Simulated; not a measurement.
## Random alloy of the diamond Si-C (dilute carbon) line, x = 0.0156 (64 atoms): cost and accuracy of settings

Aim: see how far forces, energy, pressure and gap of random alloy of the diamond Si-C (dilute carbon) line, x = 0.0156 (64 atoms) move when the settings change, and what each change costs. A setting counts as converged where the r.m.s. difference of forces stays under 1 % of the r.m.s. force.

Method: Kohn-Sham DFT, PBE, PAW (set soft_2), plane waves.

### 1. Set-up

The cell holds 64 atoms: 63 Si and 1 C. Cell: a = 10.877 Å, b = 10.877 Å, c = 10.877 Å, α = 90.0°, β = 90.0°, γ = 90.0°. It derives from Si (diamond Si-C (dilute carbon)) and C, repeated 2×2×2. Diamond Si-C (dilute carbon): 64 atoms, 1 of 64 Si sites given to C at random, cell and internal coordinates interpolated linearly between the end members (Vegard's rule); not relaxed, displaced by a Gaussian of 0.02 Å. Lattice constants are starting values near those of PBE.

Limits known from the start: The host structure and its lattice constant were typed by rule, without a check against the phase diagram. Only the Γ point is sampled, in a cell whose shortest periodic width is 11 Å.

### 2. Plane-wave single point

This run is the reference for what follows, at a cutoff of 420 eV.

Contents of input.yaml:

```yaml
crystal:
  lattice:
    - [10.87723, 0.0, 0.0]
    - [0.0, 10.87723, 0.0]
    - [0.0, 0.0, 10.87723]
  atoms:
    - { symbol: Si, position: [0.00299, 0.99888, 0.99903] }
    - { symbol: Si, position: [0.12303, 0.12659, 0.12077] }
    - { symbol: Si, position: [0.00321, 0.2486, 0.25059] }
    - { symbol: Si, position: [0.12454, 0.37769, 0.37121] }
    - { symbol: Si, position: [0.24941, 0.99929, 0.25208] }
    - { symbol: Si, position: [0.37298, 0.12468, 0.37339] }
    - { symbol: Si, position: [0.25008, 0.25107, 0.99798] }
    - { symbol: Si, position: [0.3771, 0.37666, 0.12592] }
    - { symbol: Si, position: [0.00166, 0.99874, 0.49977] }
    - { symbol: Si, position: [0.12328, 0.12451, 0.62598] }
    - { symbol: Si, position: [0.99873, 0.24927, 0.74874] }
    - { symbol: Si, position: [0.12345, 0.37377, 0.87498] }
    - { symbol: Si, position: [0.24795, 0.00043, 0.75305] }
    - { symbol: Si, position: [0.37636, 0.12465, 0.87337] }
    - { symbol: Si, position: [0.24863, 0.25311, 0.50009] }
    - { symbol: Si, position: [0.37383, 0.37535, 0.62886] }
    - { symbol: Si, position: [0.00022, 0.50113, 0.00055] }
    - { symbol: Si, position: [0.12435, 0.6229, 0.12436] }
    - { symbol: Si, position: [0.99962, 0.75108, 0.25154] }
    - { symbol: Si, position: [0.12671, 0.87553, 0.37663] }
    - { symbol: Si, position: [0.24861, 0.5023, 0.25094] }
    - { symbol: Si, position: [0.37445, 0.6259, 0.37486] }
    - { symbol: C, position: [0.25208, 0.75279, 0.00402] }
    - { symbol: Si, position: [0.37243, 0.87234, 0.12407] }
    - { symbol: Si, position: [0.00029, 0.50161, 0.50058] }
    - { symbol: Si, position: [0.12128, 0.62444, 0.62652] }
    - { symbol: Si, position: [0.00042, 0.7514, 0.74959] }
    - { symbol: Si, position: [0.12463, 0.87534, 0.87575] }
    - { symbol: Si, position: [0.25036, 0.50022, 0.74877] }
    - { symbol: Si, position: [0.37569, 0.62522, 0.87708] }
    - { symbol: Si, position: [0.2522, 0.75034, 0.49931] }
    - { symbol: Si, position: [0.37383, 0.87578, 0.62514] }
    - { symbol: Si, position: [0.49937, 8.0e-05, 0.99886] }
    - { symbol: Si, position: [0.62628, 0.12418, 0.12725] }
    - { symbol: Si, position: [0.50074, 0.25109, 0.24799] }
    - { symbol: Si, position: [0.62531, 0.37636, 0.37325] }
    - { symbol: Si, position: [0.74951, 6.0e-05, 0.24748] }
    - { symbol: Si, position: [0.87558, 0.12656, 0.37342] }
    - { symbol: Si, position: [0.75064, 0.24759, 0.99993] }
    - { symbol: Si, position: [0.87203, 0.37706, 0.12575] }
    - { symbol: Si, position: [0.49995, 0.99857, 0.50234] }
    - { symbol: Si, position: [0.62862, 0.12158, 0.62727] }
    - { symbol: Si, position: [0.50299, 0.25062, 0.74779] }
    - { symbol: Si, position: [0.62659, 0.37467, 0.87389] }
    - { symbol: Si, position: [0.74774, 0.00101, 0.75146] }
    - { symbol: Si, position: [0.87385, 0.12596, 0.8729] }
    - { symbol: Si, position: [0.75147, 0.25009, 0.49966] }
    - { symbol: Si, position: [0.87481, 0.3766, 0.62638] }
    - { symbol: Si, position: [0.50097, 0.50025, 0.00014] }
    - { symbol: Si, position: [0.62614, 0.62543, 0.12626] }
    - { symbol: Si, position: [0.49943, 0.74552, 0.25191] }
    - { symbol: Si, position: [0.62902, 0.87581, 0.37482] }
    - { symbol: Si, position: [0.74975, 0.49978, 0.25003] }
    - { symbol: Si, position: [0.87294, 0.62405, 0.37317] }
    - { symbol: Si, position: [0.75046, 0.74945, 0.00091] }
    - { symbol: Si, position: [0.87468, 0.87681, 0.12539] }
    - { symbol: Si, position: [0.50403, 0.49651, 0.49881] }
    - { symbol: Si, position: [0.62666, 0.62965, 0.62454] }
    - { symbol: Si, position: [0.50008, 0.74958, 0.75245] }
    - { symbol: Si, position: [0.62447, 0.87625, 0.87441] }
    - { symbol: Si, position: [0.74766, 0.50058, 0.75093] }
    - { symbol: Si, position: [0.87738, 0.6248, 0.87386] }
    - { symbol: Si, position: [0.75103, 0.75044, 0.50052] }
    - { symbol: Si, position: [0.87487, 0.87713, 0.62568] }
kpoints:
  mp_grid: { grid: [1, 1, 1] }
hamiltonian:
  xc: pbe
scf:
  occupations: { method: fixed }
output:
  forces: true
  stress: true
  populations: intrinsic
  dos:
    method: { smearing: { sigma: 0.08 } }
    de: 0.1
    projected: { site_lists: { C: [C], Si: [Si] } }
  eigenvalues: true
  write_density: true
  write_potential: true
  volumetric_format: npy
  elf: true
```

Launch:

```bash
$ dft run input.yaml --threads 4 --pin off --max-ram 8192MiB --backend cpu --events-out ev --progress --plain --runs-dir out
```

Numbers of over 12 decimals in the logs are rounded to 6 here.

What it wrote:

```text
Engine: dft, aarch64-unknown-linux-gnu
Pseudopotentials: kind: paw
Pseudopotential: Si, paw, valence charge 4, recommended cutoff 420 eV (normal), Si.paw
Pseudopotential: C, paw, valence charge 4, recommended cutoff 420 eV (normal), C.paw
Functional definition: PBE
  parameter kappa = 0.804
  parameter beta = 0.066725
  exchange = pbe_x(kappa = kappa, mu = beta*pi^2/3)
  correlation = pbe_c(beta = beta)
Crystal: 64 atoms, lattice volume = 1286.930 Å³
Basis set: ecut = 420 eV, 25269 PW (Γ), exchange–correlation on 150×150×150 points (8 copies of the dense FFT grid, shifted against one another)
Bands: 192, of which v1, the nominal top of the filled ones, is band 128 counted from 1 (127 counted from 0)
Symmetry: 1 space group operations
Space group: P1 (ITA 1), of the structure as read, at distance tolerance 1.1e-4 Å
k-points: 1
Non-local potential: Si, projectors of the file, l = 0: 2, l = 1: 2, l = 2: 2
Non-local potential: C, projectors of the file, l = 0: 2, l = 1: 2, l = 2: 1
PAW form: soft (Blöchl's): semilocal exchange-correlation on the pseudo side does not see the compensation charge
PAW one-centre angular grid: Si, 110 points (default); XC on 64 Gauss nodes
PAW one-centre angular grid: C, 110 points (default); XC on 64 Gauss nodes
Initial density: superposition of atomic densities (neutral atoms: chi_scale 0, normalization atom), corrected by the library's trained network
Initial wavefunctions: pseudopotential atomic-orbital guess
Functional: x = pbe(κ = 0.804, μ = 0.219515), c = pbe(β = 0.066725)
SCF iter   1: F=—  HF=-40296.517640 eV  |F-HF|=—  |Δ(HF+E_count)|=         —  Δρ=2.24e-3  dr2=1.10e-1  ethr=1.77e-3  ⟨swp⟩=5.0  Hψ=713  notcnv=0  defer=58
preconditioner: auto → Resta (q_TF=auto, 2.085 Å⁻¹)  ε∞=5.3  [insulator: Δε(μ)=0.437 eV  Ē_g=7.969 eV  n_scr=202 (ndim 8)  ℏωp=16.6 eV  f_vac=0.000  ε∞_Penn≈5.3]
SCF iter   2: F=—  HF=-40296.501443 eV  |F-HF|=—  |Δ(HF+E_count)|=   1.62e-2  Δρ=1.36e-3  dr2=4.06e-2  ethr=4.30e-5  ⟨swp⟩=2.0  Hψ=222  notcnv=0  defer=60
SCF iter   3: F=—  HF=-40296.493757 eV  |F-HF|=—  |Δ(HF+E_count)|=   7.69e-3  Δρ=2.13e-4  dr2=5.60e-4  ethr=1.59e-5  ⟨swp⟩=2.0  Hψ=222  notcnv=0  defer=62
SCF iter   4: F=—  HF=-40296.494422 eV  |F-HF|=—  |Δ(HF+E_count)|=   6.66e-4  Δρ=8.99e-5  dr2=1.11e-4  ethr=2.19e-7  ⟨swp⟩=2.0  Hψ=262  notcnv=0  defer=58
SCF iter   5: F=—  HF=-40296.494621 eV  |F-HF|=—  |Δ(HF+E_count)|=   1.99e-4  Δρ=3.62e-5  dr2=3.82e-5  ethr=4.34e-8  ⟨swp⟩=2.0  Hψ=262  notcnv=0  defer=58
SCF iter   6: F=—  HF=-40296.493979 eV  |F-HF|=—  |Δ(HF+E_count)|=   6.42e-4  Δρ=1.56e-5  dr2=5.29e-6  ethr=1.49e-8  ⟨swp⟩=2.0  Hψ=256  notcnv=0  defer=58
SCF iter   7: F=—  HF=-40296.493979 eV  |F-HF|=—  |Δ(HF+E_count)|=   4.13e-8  Δρ=3.33e-6  dr2=1.15e-7  ethr=2.07e-9  ⟨swp⟩=2.0  Hψ=254  notcnv=0  defer=58
SCF iter   8: F=-40296.493980 eV  HF=-40296.493980 eV  |F-HF|=1.86e-8  |Δ(HF+E_count)|=   3.34e-7  Δρ=7.02e-7  dr2=7.19e-9  ethr=3.91e-11  ⟨swp⟩=30.0  Hψ=2207  notcnv=0
SCF 1 converged in 8 iterations: F = -40296.493980 eV  dr2 = 7.19e-9
  greatest PAW one-centre occupation: 0.636 electrons in one spin orbital (limit 2), on the C atom at site 22 (counted from 0), in its partial waves of l = 0
SCF converged after 8 iterations
Free energy (F): -40296.493980 eV
Harris-Foulkes:  -40296.493980 eV  (|F-HF|=1.86e-8)
Internal energy: -40296.493980 eV  (E = F + TS)
E sigma→0 (E₀):  -40296.493980 eV
Fermi energy:    6.183551 eV
--- Per-component energies (eV) ---
  E_band       = 285.840961
  E_kinetic    = 2634.831286
  E_local      = -1878.629231  (includes V_loc(G=0)·N_el)
  E_nonlocal   = 1657.592361
  E_hartree    = 517.699744
  E_xc         = -3519.782187
  E_vxc        = -2998.174094  (∫ρ·V_xc dr)
  E_paw        = -32407.488363  (= ΣΔE_a)
  E_vpaw       = -165.179013  (= ΣTr[D̂ρ^β])
  E_aug_tail   = 0.000383  (compensation charges beyond the density's cutoff)
  E_ewald      = -7300.717974
  E_smearing   = -0.000000  (= −TS)
  E_closure    = -0.000000  (closes the sum)
  Σ components = -40296.493980   (vs F -40296.493980, Δ=0.00e0)
--- Forces (eV/Å), atoms counted from 1 ---
  atom   1  Si    -0.66314975     0.16596224    -0.03266545
  atom   2  Si     0.58213860    -0.24236548     0.47611212
  atom   3  Si    -0.53802982     0.39141263    -0.42713806
  atom   4  Si    -0.03922284    -0.14895338     0.61077005
  atom   5  Si    -0.24639265     0.10511412    -0.73224496
  atom   6  Si     0.45222695     0.23045219     0.39844302
  atom   7  Si     0.28748430    -0.00072249     0.16740800
  atom   8  Si    -0.43639753    -0.00802191    -0.15973583
  atom   9  Si    -0.30307045     0.26907506    -0.02047567
  atom  10  Si     0.19212099     0.11085550    -0.18600534
  atom  11  Si    -0.00137684     0.16862631     0.09077742
  atom  12  Si     0.10334604     0.21253232    -0.16803966
  atom  13  Si     0.24751057    -0.05018904    -0.34820298
  atom  14  Si     0.00179932     0.27093672     0.05466026
[...]
atom  63  Si     0.25037346     0.16668993    -0.14104847
  atom  64  Si    -0.00442249    -0.02627245     0.01000560
  max |Σ_I F_I| component: 2.26e-6 eV/Å
--- Stress (GPa, compression-positive) ---
        1.342890       0.038186      -0.250963
        0.038186       1.350966       0.087106
       -0.250963       0.087106       1.362202
  P = ⅓ Tr σ = 1.3520 GPa (13.520 kbar)
--- Band table (eV) ---
  k-point 0: bands = ["-5.7896", "-4.7728", "-4.7434", "-4.7176", [... 176 levels ...], "10.4189", "10.4552", "10.4712", "10.4862", "10.4969", "10.5230", "10.6651", "10.6776", "10.6892", "10.7706", "10.8496", "10.8631"]
--- intrinsic populations: 64 sites ---
  site symbol       q [e]
     0     Si      4.0068
     1     Si      3.9987
     2     Si      3.9969
[...]
63     Si      4.0024
  spilling = 0.000000 (of n_electrons = 256.000000)
```

The job ended after 16 s (4 threads of Arm Neoverse V1, shared host; peak memory 1.1 GiB; 49 s of CPU time).

Read from the output:

```yaml
free_energy: -40296.4940 eV
free_energy_per_atom: -629.6327 eV/atom
scf_cycles: 8
pressure: 1.352 GPa
r_m_s_force_component: 0.4531 eV/Å
longest_force: 2.606 eV/Å
fermi_energy: 6.184 eV
spacing_of_highest_filled_and_lowest_empty_level: 0.4062 eV
```

The r.m.s. force component of 0.45 eV/Å and the pressure of 1.4 GPa set the scale for the differences below.

### 3. Dispersion D3(BJ)

Semilocal functionals miss long-range dispersion, so a term for it is added. Such a term doesn't depend on the density, so the levels stay.

This step: Kohn-Sham DFT, PBE+D3(BJ), PAW (set soft_2), plane waves.

input.yaml, the sections that differ from step 2:

```yaml
hamiltonian:
  xc: pbe
  dispersion: d3bj
output:
  forces: true
  stress: true
  populations: true
  dos:
    method: { smearing: { sigma: 0.08 } }
    de: 0.1
    projected: { site_lists: { C: [C], Si: [Si] } }
  eigenvalues: true
# crystal, kpoints, scf: as in step 2
```

What it wrote:

```text
[...]
Crystal: 64 atoms, lattice volume = 1286.930 Å³
Basis set: ecut = 420 eV, 25269 PW (Γ), exchange–correlation on 150×150×150 points (8 copies of the dense FFT grid, shifted against one another)
Bands: 192, of which v1, the nominal top of the filled ones, is band 128 counted from 1 (127 counted from 0)
Symmetry: 1 space group operations
[...]
k-points: 1
[...]
SCF iter   1: F=—  HF=-40316.346084 eV  |F-HF|=—  |Δ(HF+E_count)|=         —  Δρ=2.24e-3  dr2=1.10e-1  ethr=1.77e-3  ⟨swp⟩=5.0  Hψ=713  notcnv=0  defer=58
[...]
SCF iter   7: F=—  HF=-40316.322423 eV  |F-HF|=—  |Δ(HF+E_count)|=   4.13e-8  Δρ=3.33e-6  dr2=1.15e-7  ethr=2.07e-9  ⟨swp⟩=2.0  Hψ=254  notcnv=0  defer=58
SCF iter   8: F=-40316.322423 eV  HF=-40316.322423 eV  |F-HF|=1.86e-8  |Δ(HF+E_count)|=   3.34e-7  Δρ=7.02e-7  dr2=7.20e-9  ethr=3.91e-11  ⟨swp⟩=26.0  Hψ=1768  notcnv=0
WARN: dispersion: an atom stands within reach of a switch of its C6 between two reference coordination numbers of its element: through that C6 alone, e_disp changes by 0.025 eV or more while the distances to its neighbours run over a stretch of 0.05 Å that contains this geometry (sites counted from 0 in the run's list of atoms or, [...]
SCF 1 converged in 8 iterations: F = -40316.322423 eV  dr2 = 7.20e-9
[...]
SCF converged after 8 iterations
Free energy (F): -40316.322423 eV
[...]
Internal energy: -40316.322423 eV  (E = F + TS)
E sigma→0 (E₀):  -40316.322423 eV
Fermi energy:    6.183551 eV
[...]
Σ components = -40316.322423   (vs F -40316.322423, Δ=0.00e0)
--- Forces (eV/Å), atoms counted from 1 ---
  atom   1  Si    -0.68840378     0.19442737    -0.00218351
  atom   2  Si     0.57141089    -0.22945548     0.47551386
  atom   3  Si    -0.53353676     0.38714413    -0.42173073
  atom   4  Si    -0.04069833    -0.15257151     0.61131446
[...]
atom  64  Si    -0.00850190    -0.02562469     0.00581135
  max |Σ_I F_I| component: 2.57e-6 eV/Å
--- Stress (GPa, compression-positive) ---
       -0.834746       0.025212      -0.260993
        0.025212      -0.825137       0.076253
       -0.260993       0.076253      -0.815133
  P = ⅓ Tr σ = -0.8250 GPa (-8.250 kbar)
--- Band table (eV) ---
[...]
--- Löwdin populations: 64 sites ---
  site symbol       q [e]
     0     Si      3.9683
     1     Si      3.9619
     2     Si      3.9604
[...]
63     Si      3.9658
  spilling = 0.009169 (of n_electrons = 256.000000)
```

The job ended after 13 s (4 threads; peak memory 1.1 GiB; 44 s of CPU time).

The program notes that the dispersion model switches parameters near this geometry.

Forces differ from the reference by 43 meV/Å r.m.s., 9.6 % of their size; the pressure by -2.2 GPa. The program warns that the dispersion model switches parameters near this geometry, so part of the change in forces and pressure may be an artefact.

### 4. Cutoff 300 eV

The basis is cut, and this run measures the price in accuracy. It goes from 420 to 300 eV.

This step: Kohn-Sham DFT, PBE, PAW (set soft_2), plane waves.

input.yaml, the sections that differ from step 3:

```yaml
hamiltonian:
  xc: pbe
output:
  forces: true
  stress: true
  populations: true
  dos:
    method: { smearing: { sigma: 0.1 } }
    de: 0.1
    projected: { site_lists: { C: [C], Si: [Si] } }
  eigenvalues: true
basis:
  ecutwfc: "300 eV"
# crystal, kpoints, scf: as in step 3
```

What it wrote:

```text
Warning: basis.ecutwfc = 300 eV is below the records' recommended 420 eV, and the density's cutoff is lower with it unless basis.ecutrho_ratio is high enough to keep the records' density cutoff: compare with a run at a higher cutoff
[...]
Crystal: 64 atoms, lattice volume = 1286.930 Å³
Basis set: ecut = 300 eV, 15203 PW (Γ), exchange–correlation on 128×128×128 points (8 copies of the dense FFT grid, shifted against one another)
Bands: 192, of which v1, the nominal top of the filled ones, is band 128 counted from 1 (127 counted from 0)
Symmetry: 1 space group operations
[...]
k-points: 1
[...]
SCF iter   1: F=—  HF=-40295.244628 eV  |F-HF|=—  |Δ(HF+E_count)|=         —  Δρ=2.49e-3  dr2=1.11e-1  ethr=1.77e-3  ⟨swp⟩=5.0  Hψ=713  notcnv=0  defer=58
[...]
SCF iter   8: F=-40295.232005 eV  HF=-40295.232005 eV  |F-HF|=2.21e-9  |Δ(HF+E_count)|=   1.66e-7  Δρ=4.70e-7  dr2=6.04e-9  ethr=3.91e-11  ⟨swp⟩=24.0  Hψ=1766  notcnv=0
SCF 1 converged in 8 iterations: F = -40295.232005 eV  dr2 = 6.04e-9
[...]
SCF converged after 8 iterations
Free energy (F): -40295.232005 eV
[...]
Internal energy: -40295.232005 eV  (E = F + TS)
E sigma→0 (E₀):  -40295.232005 eV
Fermi energy:    6.194713 eV
[...]
--- Forces (eV/Å), atoms counted from 1 ---
  atom   1  Si    -0.66069014     0.16355612    -0.03207009
  atom   2  Si     0.58113952    -0.24161417     0.47527055
  atom   3  Si    -0.53688857     0.39046515    -0.42608122
  atom   4  Si    -0.03987282    -0.14987771     0.61122929
  atom   5  Si    -0.24620908     0.10286912    -0.73269380
  atom   6  Si     0.45250782     0.23107314     0.39863714
  atom   7  Si     0.28706933    -0.00107750     0.16719569
  atom   8  Si    -0.43574050    -0.00744754    -0.15951201
  atom   9  Si    -0.30238562     0.26871602    -0.02025355
  atom  10  Si     0.19106678     0.11131701    -0.18652068
  atom  11  Si    -0.00121117     0.16853154     0.09060831
  atom  12  Si     0.10308835     0.21238200    -0.16785730
  atom  13  Si     0.24713334    -0.05171453    -0.34603011
  atom  14  Si     0.00164499     0.27021095     0.05452810
[...]
atom  63  Si     0.25054993     0.16685882    -0.14105254
  atom  64  Si    -0.00515319    -0.02548938     0.00948336
  max |Σ_I F_I| component: 1.98e-5 eV/Å
--- Stress (GPa, compression-positive) ---
        1.434594       0.038134      -0.250235
        0.038134       1.442706       0.087057
       -0.250235       0.087057       1.454177
  P = ⅓ Tr σ = 1.4438 GPa (14.438 kbar)
--- Band table (eV) ---
[...]
--- Löwdin populations: 64 sites ---
  site symbol       q [e]
     0     Si      3.9685
     1     Si      3.9621
     2     Si      3.9605
[...]
63     Si      3.9660
  spilling = 0.009127 (of n_electrons = 256.000000)
```

The job ended after 9.4 s (4 threads; peak memory 0.76 GiB).

The program notes that the cutoff lies under the one recommended for these potentials.

Forces differ from the reference by 3.7 meV/Å r.m.s., 0.82 % of their size, within a tolerance of 1 %; the energy by +20 meV/atom, the pressure by +0.092 GPa and the gap by -0.010 eV. The setting is coarser than the default on purpose.

[end of part 1 of 3]

[Logs are printed without paths, hosts, clocks, repeated set-up lines and the standing remarks that a program may print on its own settings, such as how far it seeks lower states.]

[Hosts, paths, dates, database ids (printed as entryN), source tags and the programs' standing remarks are cut or masked in the printed files.]
